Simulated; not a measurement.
**1 ML Mn on Ta(110), 2 substrate layers: parallel and opposed starts**

Aim: find out whether 1 ML Mn on Ta(110), 2 substrate layers carries moments, and which collinear order costs least.

Calculated with an electronic-structure code; PBEsol; plane-wave spin-polarised DFT, collinear, PAW, relaxation of atoms; PAW set soft_1.

This is a report of a sequence of runs, with most program output left out.

## Step 1: Starting point

The cell holds 3 atoms: 2 Ta and 1 Mn. Cell: a = 2.860 Å, b = 2.860 Å, c = 18.472 Å, α = 90.0°, β = 90.0°, γ = 109.5°. pseudomorphic film on the measured substrate lattice, hard-sphere layer spacings, unrelaxed, 14 A of vacuum. Vacuum lies along c.

## Step 2: A first, coarse relaxation

The free atoms are relaxed at fixed cell.

input.yaml

```yaml
crystal:
  lattice:
    - [1.65128, -2.335263, 0.0]
    - [1.65128, 2.335263, 0.0]
    - [0.0, 0.0, 18.471509]
  atoms:
    - { symbol: Ta, position: [0.0, 0.0, 0.378962] }
    - { symbol: Ta, position: [0.5, 0.5, 0.505387] }
    - { symbol: Mn, position: [0.0, 0.0, 0.621038], spin: 3.5 }
magnetization:
  spin_polarized: true
kpoints:
  mp_grid: { grid: [8, 8, 1] }
hamiltonian:
  xc: pbesol
  pseudopotentials: { kind: paw, paw: { folder: soft_1 }, xc_functional: pbe }
scf:
  occupations: { method: fermi_dirac, width: 0.1 }
  lower_state_search: "off"
relax:
  adjacent_minimum: "off"
  f_tol: 0.05
  max_steps: 40
```

On the command line:

```sh
> dft run input.yaml --threads 4 --pin off --max-ram 8192MiB --backend cpu --events-out ev --progress --plain --runs-dir out
```

The job ended after 25 s (4 threads of Arm Neoverse N1, shared host; peak memory 0.47 GiB; 94 s of CPU time).

Step by step:

| step | energy less that of the first step (eV) | largest force component (eV/Å) |
| --- | --- | --- |
| 1 | 0.0000 | 0.7654 |
| 2 | -0.0780 | 0.7219 |
| 3 | -0.1106 | 0.1347 |
| 4 | -0.1115 | 0.0177 |

Forces are held to the 4 operations that the run works with; a distortion that breaks them can't arise in this run.

The atoms that moved most (Å):

| atom | dx | dy | dz | length |
| --- | --- | --- | --- | --- |
| Mn3 | 0.000 | 0.000 | -0.145 | 0.145 |
| Ta1 | 0.000 | 0.000 | 0.132 | 0.132 |
| Ta2 | 0.000 | 0.000 | 0.013 | 0.013 |

Final coordinates:

```xyz
3
Lattice="1.6513 -2.3353 0.0000 1.6513 2.3353 0.0000 0.0000 0.0000 18.4715" Properties=species:S:1:pos:R:3
Ta    0.0000    0.0000    7.1316
Ta    1.6513    0.0000    9.3484
Mn    0.0000    0.0000   11.3268
```

The relaxation ends 37 meV an atom lower, with a largest force component of 0.018 eV/Å.

## Step 3: Relaxing the structure

Starting from the last geometry, the atoms are relaxed further.

input.yaml, the sections that differ from step 2:

```yaml
crystal:
  lattice:
    - [1.65128, -2.335263, 0.0]
    - [1.65128, 2.335263, 0.0]
    - [0.0, 0.0, 18.471509]
  atoms:
    - { symbol: Ta, position: [0.0, 0.0, 0.38608492] }
    - { symbol: Ta, position: [0.5, 0.5, 0.50609825] }
    - { symbol: Mn, position: [0.0, 0.0, 0.61320383], spin: 3.5 }
kpoints:
  mp_grid: { grid: [12, 12, 1] }
relax:
  adjacent_minimum: "off"
  f_tol: 0.01
  max_steps: 60
# magnetization, hamiltonian, scf: as in step 2
```

Elapsed: 39 s, on 4 threads; peak memory 0.58 GiB.

Step by step:

| step | energy less that of the first step (eV) | largest force component (eV/Å) |
| --- | --- | --- |
| 1 | 0.0000 | 0.0542 |
| 2 | 0.0005 | 0.0960 |
| 3 | -0.0002 | 0.0009 |

Relaxation step 2 was tried and not accepted.

Forces are held to the 4 operations that the run works with; a distortion that breaks them can't arise in this run.

The relaxed structure:

```xyz
3
Lattice="1.6513 -2.3353 0.0000 1.6513 2.3353 0.0000 0.0000 0.0000 18.4715" Properties=species:S:1:pos:R:3
Ta    0.0000    0.0000    7.1370
Ta    1.6513    0.0000    9.3452
Mn    0.0000    0.0000   11.3246
```

## Step 4: Order 1, typed as ferro +

The first start has every moment pointing the same way.

input.yaml, the sections that differ from step 3:

```yaml
crystal:
  lattice:
    - [1.65128, -2.335263, 0.0]
    - [1.65128, 2.335263, 0.0]
    - [0.0, 0.0, 18.471509]
  atoms:
    - { symbol: Ta, position: [0.0, 0.0, 0.38637853] }
    - { symbol: Ta, position: [0.5, 0.5, 0.50592489] }
    - { symbol: Mn, position: [0.0, 0.0, 0.61308358], spin: 3.5 }
checkpoint:
  write: ground.run
  compress: false
  write_wavefunctions: false
  write_every: 100000
# magnetization, kpoints, hamiltonian, scf: as in step 3
# relax: removed
```

The job ended after 18 s (4 threads; peak memory 0.53 GiB).

Site moment by atom:

| atom | site moment (μB) |
| --- | --- |
| Ta1 | 0.04 |
| Ta2 | -0.18 |
| Mn3 | 3.18 |

The run ends ferromagnetic, with moments up to 3.18 μB.

## Step 5: Order 2, typed as antiferro q=(1/2,1/2,0) +−

Wavevectors q are in fractions of the reciprocal vectors of the first cell as typed.

Opposed moments come next; the k mesh has the same density, so that energies compare.

The cell is doubled to 6 atoms to hold this order.

input.yaml, the sections that differ from step 4:

```yaml
crystal:
  lattice:
    - [3.30256, -4.670526, 0.0]
    - [3.30256, 0.0, 0.0]
    - [0.0, 0.0, 18.471509]
  atoms:
    - { symbol: Ta, position: [0.0, 0.0, 0.38637853] }
    - { symbol: Ta, position: [0.5, 0.0, 0.38637853] }
    - { symbol: Ta, position: [0.0, 0.5, 0.50592489] }
    - { symbol: Ta, position: [0.5, 0.5, 0.50592489] }
    - { symbol: Mn, position: [0.0, 0.0, 0.61308358], spin: 3.5 }
    - { symbol: Mn, position: [0.5, 0.0, 0.61308358], spin: -3.5 }
kpoints:
  mp_grid: { grid: [6, 12, 1] }
# magnetization, hamiltonian, scf, checkpoint: as in step 4
```

Run time: 19 s. Hardware: 4 threads; peak memory 0.87 GiB.

Site moment by atom:

| atom | site moment (μB) |
| --- | --- |
| Ta1 | 0.01 |
| Ta2 | -0.01 |
| Ta3 | -0.20 |
| Ta4 | 0.20 |
| Mn5 | 3.19 |
| Mn6 | -3.19 |

The run ends antiferromagnetic, with moments up to 3.19 μB, 37.9 meV an atom below the first run in free energy.

## Step 6: Order 3, typed as antiferro q=(0,1/2,0) +−

The density is converged from the given moments; the state reached depends on that start.

The cell is doubled to 6 atoms to hold this order.

This run holds the same structure in another cell (a 5.720 → 2.860 Å, b 3.303 → 5.720 Å, γ 54.7 → 109.5°).

input.yaml, the sections that differ from step 5:

```yaml
crystal:
  lattice:
    - [1.65128, -2.335263, 0.0]
    - [3.30256, 4.670526, 0.0]
    - [0.0, 0.0, 18.471509]
  atoms:
    - { symbol: Ta, position: [0.0, 0.0, 0.38637853] }
    - { symbol: Ta, position: [0.0, 0.5, 0.38637853] }
    - { symbol: Ta, position: [0.5, 0.25, 0.50592489] }
    - { symbol: Ta, position: [0.5, 0.75, 0.50592489] }
    - { symbol: Mn, position: [0.0, 0.0, 0.61308358], spin: 3.5 }
    - { symbol: Mn, position: [0.0, 0.5, 0.61308358], spin: -3.5 }
kpoints:
  mp_grid: { grid: [12, 6, 1] }
# magnetization, hamiltonian, scf, checkpoint: as in step 5
```

It took 36 s on 4 threads; peak memory 1 GiB; 2.3 min of CPU time.

Site moment by atom:

| atom | site moment (μB) |
| --- | --- |
| Ta1 | -0.02 |
| Ta2 | 0.02 |
| Ta3 | 0.00 |
| Ta4 | 0.00 |
| Mn5 | 3.19 |
| Mn6 | -3.19 |

The run ends antiferromagnetic, with moments up to 3.19 μB, 0.224 meV an atom below the first run in free energy.

## Step 7: Energies of the orders

Lowest of the starts tried; no proof of the ground state. Ranking, by row:

| typed order | final state | order kept | energy over the lowest (meV an atom) | energy (meV a magnetic atom) | largest moment (μB) | net moment (μB a cell) | atoms |
| --- | --- | --- | --- | --- | --- | --- | --- |
| antiferro q=(1/2,1/2,0) +- | antiferromagnetic | yes | 0 | 0 | 3.19 | 0 | 6 |
| antiferro q=(0,1/2,0) +- | antiferromagnetic | yes | 37.64 | 112.9 | 3.185 | 0 | 6 |
| ferro + | ferromagnetic | yes | 37.86 | 113.6 | 3.177 | 3.24 | 3 |

## Step 8: Do the couplings give these energies?

Couplings from a run on the lowest state (constrained moments), the nearest shells, then any above a tenth of the largest J:

| pair | distance (Å) | mean J (meV) | range within the shell (meV) |
| --- | --- | --- | --- |
| Mn–Mn | 2.86 | 1.62 | 0 |
| Mn–Mn | 3.30 | 15.8 | 0 |
| Mn–Mn | 4.67 | 1.47 | 0 |
| Mn–Mn | 5.48 | -5.78 | 0 |
| Mn–Mn | 5.72 | 2.30 | 0 |
| Mn–Mn | 6.61 | -4.14 | 0 |
| Mn–Mn | 7.20 | -0.957 | 0 |

With E = −Σ J e·e over ordered pairs, summed pair by pair out to 8.09 Å, the orders cost (meV a magnetic atom):

| typed order | self-consistent | from the couplings |
| --- | --- | --- |
| antiferro q=(1/2,1/2,0) +- | 0.0 | 0.0 |
| antiferro q=(0,1/2,0) +- | 112.9 | 92.3 |
| ferro + | 113.6 | 40.9 |

## Step 9: Results

```json
{
 "lowest state found": "antiferromagnetic (typed antiferro q=(1/2,1/2,0) +−)",
 "largest site moment in that state": "3.19 μB",
 "net moment a cell in that state": "0 μB",
 "next state": "antiferromagnetic, 113 meV a magnetic atom higher"
}
```

**Reading.** Of the runs that finished, the antiferromagnetic state from the start «antiferro q=(1/2,1/2,0) +−» lies lowest, with moments up to 3.19 μB, 113 meV a magnetic atom below the next, another antiferromagnetic state. The moments on Mn change by no more than 1 % between the orders, so they keep their size. The couplings rank the orders otherwise than the self-consistent runs; why was not tested.

**Limits.** Only free energies at a smearing of 0.1 eV are compared; with states at the Fermi level the differences shift at zero width. Only 3 distinct collinear end states were compared; further patterns, canted and longer-period orders are not in the ranking. The program's own search for lower states was off in the run that this rests on.

[Logs and program files are shortened in this print: banners, set-up blocks, solver, clock and traceback lines can be left out without a mark of their own.]

[Logs are printed without paths, hosts, clocks, repeated set-up lines and the standing remarks that a program may print on its own settings, such as how far it seeks lower states.]

[Hosts, paths, dates, database ids (printed as entryN), source tags and the programs' standing remarks are cut or masked in the printed files.]

[Where a cell is said to come from a database of computed structures, the database is the Materials Project.]
